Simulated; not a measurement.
**λ, α²F and ρ(T) of TiZnPd in the AlB2 type**

How good a conductor is TiZnPd in the AlB2 type when only phonons scatter, and how much computing does the answer need?

Program: an electronic-structure code. Level of theory: DFT PBE, scalar-relativistic, plane waves, PAW; PAW set soft_1. Results are calculated unless marked as measured.

The structure was built from a prototype and need not be the compound's stable phase.

## Step 1: Set-up

It takes space group P-6m2 (No. 187, hexagonal). The conventional cell has a = 3.738 Å, b = 3.738 Å, c = 3.925 Å, α = 90.00°, β = 90.00°, γ = 120.00°. Nearest to Ti lie 6 Zn at 2.92 Å and 6 Pd at 2.92 Å. Zn has 3 Pd at 2.16 Å and 6 Ti at 2.92 Å nearest. Pd has 3 Zn at 2.16 Å and 6 Ti at 2.92 Å nearest. Farther neighbours are not listed.

## Step 2: Rough relaxation

Large forces or a large pressure at the start call for a first relaxation with loose thresholds.

Contents of input.yaml:

```yaml
crystal:
  lattice:
    - [3.73803, 0.0, 0.0]
    - [-1.86901, 3.23723, 0.0]
    - [0.0, 0.0, 3.92493]
  atoms:
    - { symbol: Ti, position: [0.0, 0.0, 0.0] }
    - { symbol: Zn, position: [0.33333333, 0.66666667, 0.5] }
    - { symbol: Pd, position: [0.66666667, 0.33333333, 0.5] }
kpoints:
  mp_grid: { grid: [6, 6, 6] }
hamiltonian:
  xc: pbe
  pseudopotentials: { kind: paw, paw: { folder: soft_1 } }
scf:
  occupations: { method: gaussian, width: 0.1 }
output:
  forces: true
  stress: true
  eigenvalues: true
relax:
  adjacent_minimum: "off"
  f_tol: 0.05
  max_steps: 80
  cell: { stress_tol: 0.5 }
```

The run is started by

```sh
dft run input.yaml --threads 4 --pin off --max-ram 12288MiB --backend cpu --events-out ev --progress --plain --runs-dir out
```

Numbers of over 12 decimals in the logs are rounded to 6 here.

Log:

```text
The last accepted step is kept in <dir> (removed where the run ends without a failure and the disk answers)
Engine: dft, aarch64-unknown-linux-gnu
Pseudopotentials: kind: paw
Pseudopotential: Ti, paw, valence charge 12, recommended cutoff 420 eV (normal), soft_1/Ti.paw
Pseudopotential: Zn, paw, valence charge 12, recommended cutoff 420 eV (normal), soft_1/Zn.paw
Pseudopotential: Pd, paw, valence charge 18, recommended cutoff 420 eV (normal), soft_1/Pd.paw
Functional definition: PBE
  parameter kappa = 0.804
  parameter beta = 0.066725
  exchange = pbe_x(kappa = kappa, mu = beta*pi^2/3)
  correlation = pbe_c(beta = beta)
Crystal: 3 atoms, lattice volume = 47.495 Å³
Basis set: ecut = 420 eV, 925 PW (Γ), exchange–correlation on 50×50×54 points (8 copies of the dense FFT grid, shifted against one another)
Bands: 26, of which v1, the nominal top of the filled ones, is band 21 counted from 1 (20 counted from 0)
Symmetry: 12 space group operations
Space group: P-6m2 (ITA 187), of the structure as read, at distance tolerance 3.6e-5 Å
k-points: 28 of 216 (time reversal used)
Non-local potential: Ti, projectors of the file, l = 0: 3, l = 1: 2, l = 2: 3, l = 3: 1
Non-local potential: Zn, projectors of the file, l = 0: 2, l = 1: 2, l = 2: 3, l = 3: 1
Non-local potential: Pd, projectors of the file, l = 0: 2, l = 1: 2, l = 2: 2, l = 3: 1
PAW form: soft (Blöchl's): semilocal exchange-correlation on the pseudo side does not see the compensation charge
PAW one-centre angular grid: Ti, 590 points (default); XC on 64 Gauss nodes
PAW one-centre angular grid: Zn, 590 points (default); XC on 64 Gauss nodes
PAW one-centre angular grid: Pd, 590 points (default); XC on 64 Gauss nodes
Initial density: superposition of atomic densities (chi_scale 0.1, normalization cell, long waves kept (reshape's long-wave potential 0.00 eV rms))
Initial wavefunctions: pseudopotential atomic-orbital guess
Functional: x = pbe(κ = 0.804, μ = 0.219515), c = pbe(β = 0.066725)
SCF iter   1: F=—  HF=-12804.609556 eV  |F-HF|=—  |Δ(HF+E_count)|=         —  Δρ=5.74e-1  dr2=2.90e2  ethr=3.10e-3  ⟨swp⟩=5.0  Hψ=3024  notcnv=0
preconditioner: auto → Kerker (q_TF=auto, 2.673 Å⁻¹)  [metal: Δε(μ)=0.032 eV  Ē_g=6.116 eV  σ=0.100 eV  W_gap=0.18  n_scr=20 (ndim 8)  ℏωp=27.5 eV  f_vac=0.000  D(μ)=6.18/eV (n_scr^D=84)]
SCF iter   2: F=—  HF=-12793.176045 eV  |F-HF|=—  |Δ(HF+E_count)|=    1.14e1  Δρ=2.25e-1  dr2=4.64e1  ethr=3.10e-3  ⟨swp⟩=3.0  Hψ=1766  notcnv=0  defer=5
SCF iter   3: F=—  HF=-12790.733286 eV  |F-HF|=—  |Δ(HF+E_count)|=    2.44e0  Δρ=7.73e-2  dr2=5.67e0  ethr=3.10e-3  ⟨swp⟩=2.7  Hψ=1346  notcnv=0  defer=5
SCF iter   4: F=—  HF=-12790.388462 eV  |F-HF|=—  |Δ(HF+E_count)|=   3.45e-1  Δρ=4.40e-2  dr2=1.94e0  ethr=3.10e-3  ⟨swp⟩=2.1  Hψ=1069  notcnv=0  defer=2
SCF iter   5: F=—  HF=-12790.220895 eV  |F-HF|=—  |Δ(HF+E_count)|=   1.68e-1  Δρ=1.97e-2  dr2=2.79e-1  ethr=3.10e-3  ⟨swp⟩=2.0  Hψ=883  notcnv=0  defer=2
SCF iter   6: F=—  HF=-12790.192939 eV  |F-HF|=—  |Δ(HF+E_count)|=   2.80e-2  Δρ=1.10e-2  dr2=1.18e-1  ethr=6.63e-4  ⟨swp⟩=2.0  Hψ=1427  notcnv=0  defer=3
SCF iter   7: F=—  HF=-12790.179553 eV  |F-HF|=—  |Δ(HF+E_count)|=   1.34e-2  Δρ=2.16e-3  dr2=3.86e-3  ethr=2.82e-4  ⟨swp⟩=1.6  Hψ=755  notcnv=0  defer=3
SCF iter   8: F=—  HF=-12790.179382 eV  |F-HF|=—  |Δ(HF+E_count)|=   1.71e-4  Δρ=4.50e-4  dr2=1.35e-4  ethr=9.19e-6  ⟨swp⟩=2.0  Hψ=900  notcnv=0  defer=3
SCF iter   9: F=—  HF=-12790.179390 eV  |F-HF|=—  |Δ(HF+E_count)|=   7.65e-6  Δρ=3.03e-4  dr2=8.12e-5  ethr=3.23e-7  ⟨swp⟩=2.1  Hψ=899  notcnv=0  defer=3
SCF iter  10: F=—  HF=-12790.179405 eV  |F-HF|=—  |Δ(HF+E_count)|=   1.53e-5  Δρ=3.97e-5  dr2=7.62e-7  ethr=1.93e-7  ⟨swp⟩=1.4  Hψ=773  notcnv=0  defer=3
SCF iter  11: F=-12790.179405 eV  HF=-12790.179405 eV  |F-HF|=3.02e-8  |Δ(HF+E_count)|=   7.49e-8  Δρ=1.20e-5  dr2=5.06e-8  ethr=2.38e-10  ⟨swp⟩=6.8  Hψ=3310  notcnv=0
SCF 1 converged in 11 iterations: F = -12790.179405 eV  dr2 = 5.06e-8
  greatest PAW one-centre occupation: 1.000 electrons in one spin orbital (limit 2), on the Pd atom at site 2 (counted from 0), in its partial waves of l = 0
relax step   1: F+E_penalty+E_count = -12790.17940512 eV  Δ(F+E_penalty+E_count) = +0.000e0 eV  max|allowed force component| = 1.804e-16 eV/Å  Δτ_max = 0.0000 Å  P = +26.249 GPa  Ω = 47.495 Å³  (11 SCF iters, dr2 threshold 1.00e-7 eV, accepted)
Crystal: 3 atoms, lattice volume = 51.148 Å³
Basis set: ecut = 420 eV, 1033 PW (Γ), exchange–correlation on 50×50×54 points (8 copies of the dense FFT grid, shifted against one another)
Initial density: handed on by an earlier stage of this run
Initial wavefunctions: those handed on with the density
iter 1 solved again at ethr=7.54e-4 eV; its pass at ethr=3.10e-3 eV (dr2=3.17e-1 eV) is discarded
SCF iter   1: F=—  HF=-12791.176508 eV  |F-HF|=—  |Δ(HF+E_count)|=         —  Δρ=1.72e-2  dr2=3.17e-1  ethr=7.54e-4  ⟨swp⟩=1.0  Hψ=4174  notcnv=0
preconditioner: auto → Kerker (q_TF=auto, 2.640 Å⁻¹)  [metal: Δε(μ)=0.031 eV  Ē_g=6.240 eV  σ=0.100 eV  W_gap=0.17  n_scr=20 (ndim 8)  ℏωp=26.5 eV  f_vac=0.000  D(μ)=3.30/eV (n_scr^D=28)]
SCF iter   2: F=—  HF=-12791.143631 eV  |F-HF|=—  |Δ(HF+E_count)|=   3.29e-2  Δρ=8.28e-3  dr2=8.05e-2  ethr=7.54e-4  ⟨swp⟩=1.9  Hψ=801  notcnv=0
SCF iter   3: F=—  HF=-12791.131473 eV  |F-HF|=—  |Δ(HF+E_count)|=   1.22e-2  Δρ=1.62e-3  dr2=2.62e-3  ethr=1.92e-4  ⟨swp⟩=1.6  Hψ=778  notcnv=0
SCF iter   4: F=—  HF=-12791.131076 eV  |F-HF|=—  |Δ(HF+E_count)|=   3.97e-4  Δρ=7.25e-4  dr2=2.60e-4  ethr=6.25e-6  ⟨swp⟩=2.2  Hψ=1242  notcnv=0
SCF iter   5: F=—  HF=-12791.130987 eV  |F-HF|=—  |Δ(HF+E_count)|=   8.91e-5  Δρ=5.35e-4  dr2=8.94e-5  ethr=6.18e-7  ⟨swp⟩=2.0  Hψ=1110  notcnv=0
SCF iter   6: F=—  HF=-12791.130944 eV  |F-HF|=—  |Δ(HF+E_count)|=   4.33e-5  Δρ=1.43e-4  dr2=1.25e-5  ethr=2.13e-7  ⟨swp⟩=2.0  Hψ=1046  notcnv=0
SCF iter   7: F=—  HF=-12791.130942 eV  |F-HF|=—  |Δ(HF+E_count)|=   1.58e-6  Δρ=4.12e-5  dr2=1.42e-6  ethr=2.98e-8  ⟨swp⟩=2.0  Hψ=1037  notcnv=0
SCF iter   8: F=-12791.130942 eV  HF=-12791.130942 eV  |F-HF|=8.83e-9  |Δ(HF+E_count)|=   9.64e-8  Δρ=1.10e-5  dr2=6.15e-8  ethr=7.14e-10  ⟨swp⟩=6.1  Hψ=3141  notcnv=0
SCF 2 converged in 8 iterations: F = -12791.130942 eV  dr2 = 6.15e-8
  greatest PAW one-centre occupation: 0.999 electrons in one spin orbital (limit 2), on the Pd atom at site 2 (counted from 0), in its partial waves of l = 0
[...]
[... from here on, the SCF cycles and remarks between the steps are left out ...]
relax step   4: F+E_penalty+E_count = -12792.00681687 eV  Δ(F+E_penalty+E_count) = -3.673e-1 eV  max|allowed force component| = 8.789e-17 eV/Å  Δτ_max = 0.0000 Å  P = +0.346 GPa  Ω = 50.557 Å³  energy of the carried Pulay correction = -1.360e-3 eV  (7 SCF iters, dr2 threshold 3.00e-7 eV, accepted)
relax step   5: F+E_penalty+E_count = -12792.30084194 eV  Δ(F+E_penalty+E_count) = -2.940e-1 eV  max|allowed force component| = 1.619e-16 eV/Å  Δτ_max = 0.0000 Å  P = -0.113 GPa  Ω = 49.217 Å³  energy of the carried Pulay correction = -7.764e-4 eV  (7 SCF iters, dr2 threshold 3.00e-7 eV, accepted)
relax step   6: F+E_penalty+E_count = -12792.55127351 eV  Δ(F+E_penalty+E_count) = -2.504e-1 eV  max|allowed force component| = 7.401e-17 eV/Å  Δτ_max = 0.0000 Å  P = -0.012 GPa  Ω = 47.666 Å³  energy of the carried Pulay correction = -8.009e-5 eV  (8 SCF iters, dr2 threshold 3.00e-7 eV, accepted)
relax step   7: F+E_penalty+E_count = -12792.77703353 eV  Δ(F+E_penalty+E_count) = -2.258e-1 eV  max|allowed force component| = 9.098e-17 eV/Å  Δτ_max = 0.0000 Å  P = +1.150 GPa  Ω = 45.959 Å³  energy of the carried Pulay correction = +7.133e-4 eV  (7 SCF iters, dr2 threshold 3.00e-7 eV, accepted)
relax step   8: F+E_penalty+E_count = -12792.87943273 eV  Δ(F+E_penalty+E_count) = -1.024e-1 eV  max|allowed force component| = 9.098e-17 eV/Å  Δτ_max = 0.0000 Å  P = +2.454 GPa  Ω = 44.508 Å³  energy of the carried Pulay correction = +1.410e-3 eV  (7 SCF iters, dr2 threshold 3.00e-7 eV, accepted)
relax step   9: F+E_penalty+E_count = -12792.88540259 eV  Δ(F+E_penalty+E_count) = -5.970e-3 eV  max|allowed force component| = 8.327e-17 eV/Å  Δτ_max = 0.0000 Å  P = -0.928 GPa  Ω = 45.533 Å³  energy of the carried Pulay correction = +9.153e-4 eV  (7 SCF iters, dr2 threshold 3.00e-7 eV, accepted)
relax step  10: F+E_penalty+E_count = -12792.88634726 eV  Δ(F+E_penalty+E_count) = -9.447e-4 eV  max|allowed force component| = 7.691e-17 eV/Å  Δτ_max = 0.0000 Å  P = +0.044 GPa  Ω = 45.244 Å³  energy of the carried Pulay correction = +1.054e-3 eV  (6 SCF iters, dr2 threshold 3.00e-7 eV, accepted)
relax step  11: F+E_penalty+E_count = -12792.92991784 eV  Δ(F+E_penalty+E_count) = -4.357e-2 eV  max|allowed force component| = 7.845e-17 eV/Å  Δτ_max = 0.0000 Å  P = +1.834 GPa  Ω = 45.244 Å³  stress off target by 2.69e0 GPa  SCF on the basis re-selected at this cell (its energy is not comparable with the rows above)  (7 SCF iters)
relax step  12: F+E_penalty+E_count = -12792.93501992 eV  Δ(F+E_penalty+E_count) = -5.102e-3 eV  max|allowed force component| = 2.452e-16 eV/Å  Δτ_max = 0.0000 Å  P = +0.281 GPa  Ω = 45.699 Å³  energy of the carried Pulay correction = -2.287e-4 eV  (6 SCF iters, dr2 threshold 3.00e-7 eV, accepted)
iter 1 solved again at ethr=7.26e-7 eV; its pass at ethr=3.10e-3 eV (dr2=3.05e-4 eV) is discarded
SCF iter   1: F=—  HF=-12792.935228 eV  |F-HF|=—  |Δ(HF+E_count)|=         —  Δρ=7.71e-5  dr2=1.43e-7  ethr=7.26e-7  ⟨swp⟩=2.7  Hψ=4690  notcnv=0
eigensolver tolerance schedule: the retry pair's looser diagonalisation over-reported the residual by 2125.41 of it (diagonalisation noise at 0.99 of the residual, at the tolerance the schedule requests for it); recorded, not acted on — ethr = c·dr2/N_el stays at c = 1.0e-1
preconditioner: auto → none  [metal: Δε(μ)=0.062 eV  Ē_g=6.586 eV  σ=0.100 eV  W_gap=0.34  n_scr=8 (ndim 8)  ℏωp=28.0 eV  f_vac=0.000  D(μ)=2.44/eV (n_scr^D=26)]
SCF iter   2: F=—  HF=-12792.935229 eV  |F-HF|=—  |Δ(HF+E_count)|=   5.73e-7  Δρ=4.42e-5  dr2=1.34e-7  ethr=3.41e-10  ⟨swp⟩=2.3  Hψ=1310  notcnv=0
SCF iter   3: F=—  HF=-12792.935230 eV  |F-HF|=—  |Δ(HF+E_count)|=   1.75e-6  Δρ=1.67e-5  dr2=6.65e-8  ethr=3.19e-10  ⟨swp⟩=2.0  Hψ=1052  notcnv=0
iter 4 did not close the SCF: its close was put off for the readings that it lacked (scf_convergence_deferred on its scf_iter line)
SCF iter   4: F=-12792.935230 eV  HF=-12792.935230 eV  |F-HF|=2.16e-9  |Δ(HF+E_count)|=   2.21e-8  Δρ=1.48e-6  dr2=1.90e-10  ethr=1.58e-10  ⟨swp⟩=2.0  Hψ=972  notcnv=0
iter 5 did not close the SCF: its close was put off for the readings that it lacked (scf_convergence_deferred on its scf_iter line)
SCF iter   5: F=-12792.935230 eV  HF=-12792.935230 eV  |F-HF|=3.27e-11  |Δ(HF+E_count)|=   2.14e-9  Δρ=3.14e-7  dr2=2.77e-11  ethr=1.00e-12  ⟨swp⟩=2.1  Hψ=960  notcnv=0
SCF iter   6: F=-12792.935230 eV  HF=-12792.935230 eV  |F-HF|=0.00e0  |Δ(HF+E_count)|=  4.91e-11  Δρ=8.91e-8  dr2=2.15e-12  ethr=1.00e-12  ⟨swp⟩=2.0  Hψ=1713  notcnv=0
SCF 13 converged in 6 iterations: F = -12792.935230 eV  dr2 = 2.15e-12
relax step  13: F+E_penalty+E_count = -12792.93523033 eV  Δ(F+E_penalty+E_count) = -2.104e-4 eV  max|allowed force component| = 1.897e-16 eV/Å  Δτ_max = 0.0000 Å  P = +0.277 GPa  Ω = 45.699 Å³  stress off target by 3.37e-1 GPa  SCF on the basis re-selected at this cell (its energy is not comparable with the rows above)  (6 SCF iters)
basis re-selected at this cell: Δ(F+E_penalty+E_count) = -2.104e-4 eV, ΔP = -0.004 GPa vs the last step (what re-selecting the basis moved, of the pressure what is left beyond the Pulay correction that the steps carried, after the strain that the cell walked since its last selection, with what the two solves' SCF thresholds leave and, on support functions, any second-order correction that the steps lacked; it is no m [...]
SCF converged after 6 iterations
Free energy (F): -12792.935230 eV
Harris-Foulkes:  -12792.935230 eV  (|F-HF|=0.00e0)
Internal energy: -12792.923022 eV  (E = F + TS)
E sigma→0 (E₀):  -12792.929126 eV
Entropy (-TS):   -0.012208 eV (-4.069 meV/atom)
Fermi energy:    15.167467 eV
--- Per-component energies (eV) ---
  E_band       = -268.638116
  E_kinetic    = 877.053632
  E_local      = -4634.430894  (includes V_loc(G=0)·N_el)
  E_nonlocal   = 1244.181655
  E_hartree    = 1816.043741
  E_xc         = -334.823753
  E_vxc        = -373.992255  (∫ρ·V_xc dr)
  E_paw        = -6746.388103  (= ΣΔE_a)
  E_vpaw       = -1013.537599  (= ΣTr[D̂ρ^β])
  E_aug_tail   = -0.000089  (compensation charges beyond the density's cutoff)
  E_ewald      = -5014.559213
  E_smearing   = -0.012208  (= −TS)
  E_closure    = 0.000000  (closes the sum)
  Σ components = -12792.935230   (vs F -12792.935230, Δ=0.00e0)
--- Forces (eV/Å), atoms counted from 1 ---
  atom   1  Ti    -0.00000000    -0.00000000     0.00000000
  atom   2  Zn     0.00000000     0.00000000     0.00000000
  atom   3  Pd    -0.00000000    -0.00000000    -0.00000000
  max |Σ_I F_I| component: 9.71e-17 eV/Å
--- Stress (GPa, compression-positive) ---
        0.336708      -0.000000      -0.000000
       -0.000000       0.336708       0.000000
        0.000000       0.000000       0.156428
  P = ⅓ Tr σ = 0.2766 GPa (2.766 kbar)
--- Band table (eV; the first three rows and the last of 28) ---
  k-point 0: bands = [... 17 lower, 13.2045, 13.2045, 14.3137, 14.3526, 14.3526, 17.5920, 17.5920, 19.4965, ... 1 higher]
  k-point 1: bands = [... 17 lower, 12.4313, 12.4313, 15.0174, 15.1377, 15.1377, 16.9409, 16.9409, 19.7524, ... 1 higher]
  k-point 2: bands = [... 17 lower, 11.5434, 12.4601, 16.0030, 16.0030, 16.2059, 16.4127, 16.4127, 19.5995, ... 1 higher]
  k-point 27: bands = [... 17 lower, 12.5054, 12.9059, 14.7172, 15.4045, 15.4942, 16.3150, 17.7786, 18.3839, ... 1 higher]
--- Relaxed structure (11 steps of the walk, 11 accepted, 2 SCFs on fresh bases) ---
  F+E_penalty+E_count = -12792.93523033 eV   max|allowed force component| = 1.897e-16 eV/Å   (the final SCF, on the basis selected at the relaxed cell)
  cell:  # Å, volume = 45.6985 Å³
    - [4.398660, -3.3969326404545876e-6, 0]
    - [-2.199327, 3.809353, 7.691592037077417e-18]
    - [0, 9.325550490956996e-18, 2.727287]
  atoms:
    - { symbol: Ti, position: [0, 0, 0] }
    - { symbol: Zn, position: [0.333333, 0.666667, 0.5] }
    - { symbol: Pd, position: [0.666667, 0.333333, 0.5] }
```

Elapsed: 17 s, on 4 threads of Arm Neoverse V1, shared host; peak memory 0.41 GiB.

The steps of the relaxation:

```tsv
step	energy less that of the first step (eV)	largest force component (eV/Å)	pressure (GPa)	volume (Å³)
1	0.0000	0.0000	26.25	47.50
2	-0.9515	0.0000	7.99	51.15
3	-1.4602	0.0000	2.51	51.36
4	-1.8274	0.0000	0.35	50.56
5	-2.1214	0.0000	-0.11	49.22
6	-2.3719	0.0000	-0.01	47.67
7	-2.5976	0.0000	1.15	45.96
8	-2.7000	0.0000	2.45	44.51
9	-2.7060	0.0000	-0.93	45.53
10	-2.7069	0.0000	0.04	45.24
11*	-2.7505	0.0000	1.83	45.24
12	-2.7556	0.0000	0.28	45.70
13*	-2.7558	0.0000	0.28	45.70
```

Relaxation steps marked * repeat the geometry before them on a plane-wave basis chosen anew for their cell, so energy and pressure can jump there.

The run keeps the 12 symmetry operations that it works with, so distortions that break them were not tested.

```tsv
cell as run	before	after	change
a (Å)	3.738	4.399	+17.7 %
b (Å)	3.738	4.399	+17.7 %
c (Å)	3.925	2.727	-30.5 %
volume (Å³/atom)	15.83	15.23	-3.8 %
```

The relaxed structure:

```cif
data_structure
_symmetry_space_group_name_H-M 'P 1'
_symmetry_Int_Tables_number 1
_cell_length_a 4.3987
_cell_length_b 4.3987
_cell_length_c 2.7273
_cell_angle_alpha 90.000
_cell_angle_beta 90.000
_cell_angle_gamma 120.000
_cell_volume 45.70
loop_
_atom_site_label
_atom_site_type_symbol
_atom_site_fract_x
_atom_site_fract_y
_atom_site_fract_z
_atom_site_occupancy
Ti1 Ti 0.00000 0.00000 0.00000 1
Zn2 Zn 0.33333 0.66667 0.50000 1
Pd3 Pd 0.66667 0.33333 0.50000 1
```

This step gave:

```
pressure          : 0.2766 GPa
volume per atom   : 15.23 Å³/atom
metallic on mesh  : yes
gap on the k-mesh : 0 eV
```

The largest force is now zero by symmetry and the largest stress component 0.34 GPa.

## Step 3: Relaxation

Lattice constant and positions set the bands and the force constants, so the cell is relaxed first.

input.yaml, the sections that differ from step 2:

```yaml
crystal:
  lattice:
    - [4.3986601806, -3.3969e-06, 0.0]
    - [-2.1993271485, 3.8093531575, 0.0]
    - [0.0, 0.0, 2.727286783]
  atoms:
    - { symbol: Ti, position: [0.0, 0.0, 0.0] }
    - { symbol: Zn, position: [0.3333333333, 0.6666666667, 0.5] }
    - { symbol: Pd, position: [0.6666666667, 0.3333333333, 0.5] }
kpoints:
  mp_grid: { grid: [9, 9, 10] }
relax:
  adjacent_minimum: "off"
  f_tol: 0.005
  max_steps: 80
  cell: { stress_tol: 0.05 }
# hamiltonian, scf, output: as in step 2
```

Log:

```text
[the first part of the log is left out]
  E_vxc        = -373.940064  (∫ρ·V_xc dr)
  E_paw        = -6746.456618  (= ΣΔE_a)
  E_vpaw       = -1013.637892  (= ΣTr[D̂ρ^β])
  E_aug_tail   = -0.000101  (compensation charges beyond the density's cutoff)
  E_ewald      = -5012.921768
  E_smearing   = -0.013699  (= −TS)
  E_closure    = 0.000000  (closes the sum)
  Σ components = -12792.938364   (vs F -12792.938364, Δ=0.00e0)
[...]
--- Stress (GPa, compression-positive) ---
        0.015931      -0.000000       0.000000
       -0.000000       0.015931       0.000000
        0.000000       0.000000       0.034537
  P = ⅓ Tr σ = 0.0221 GPa (0.221 kbar)
--- Band table (eV; the first three rows and the last of 72) ---
[...]
--- Relaxed structure (3 steps of the walk, 3 accepted, 1 SCFs on fresh bases) ---
[...]
cell:  # Å, volume = 45.7470 Å³
    - [4.406660, -3.4030772586537374e-6, 0]
    - [-2.203327, 3.816282, 0]
    - [0, 0, 2.720276]
  atoms:
    - { symbol: Ti, position: [0, 0, 0] }
    - { symbol: Zn, position: [0.333333, 0.666667, 0.5] }
    - { symbol: Pd, position: [0.666667, 0.333333, 0.5] }
```

It took 12 s on 4 threads; peak memory 0.47 GiB.

The steps of the relaxation:

```tsv
step	energy less that of the first step (eV)	largest force component (eV/Å)	pressure (GPa)	volume (Å³)
1	0.0000	0.0000	0.23	45.70
2	-0.0004	0.0000	-0.07	45.78
3	-0.0004	0.0000	0.02	45.75
4	-0.0004	0.0000	0.02	45.75
```

The log counts 1 steps on a newly chosen plane-wave basis, not all of them marked here; energy and pressure can jump at such steps.

```tsv
conventional cell, symmetrised	before	after	change
a (Å)	4.399	4.407	+0.2 %
b (Å)	4.399	4.407	+0.2 %
c (Å)	2.727	2.720	-0.3 %
volume (Å³/atom)	15.23	15.25	+0.1 %
```

The relaxed structure:

```xyz
3
Lattice="4.4067 0.0000 0.0000 -2.2033 3.8163 0.0000 0.0000 0.0000 2.7203" Properties=species:S:1:pos:R:3 pbc="T T T"
Ti    0.0000    0.0000    0.0000
Zn    0.0000    2.5442    1.3601
Pd    2.2033    1.2721    1.3601
```

Numbers from this step:

| Item | Value |
| --- | --- |
| pressure | 0.02213 GPa |
| volume per atom | 15.25 Å³/atom |

The largest force is now zero by symmetry and the largest stress component 0.035 GPa.

(Continued in part 2 of 4.)

[Logs are printed without paths, hosts, clocks, repeated set-up lines and the standing remarks that a program may print on its own settings, such as how far it seeks lower states.]

[Hosts, paths, dates, database ids (printed as entryN), source tags and the programs' standing remarks are cut or masked in the printed files.]
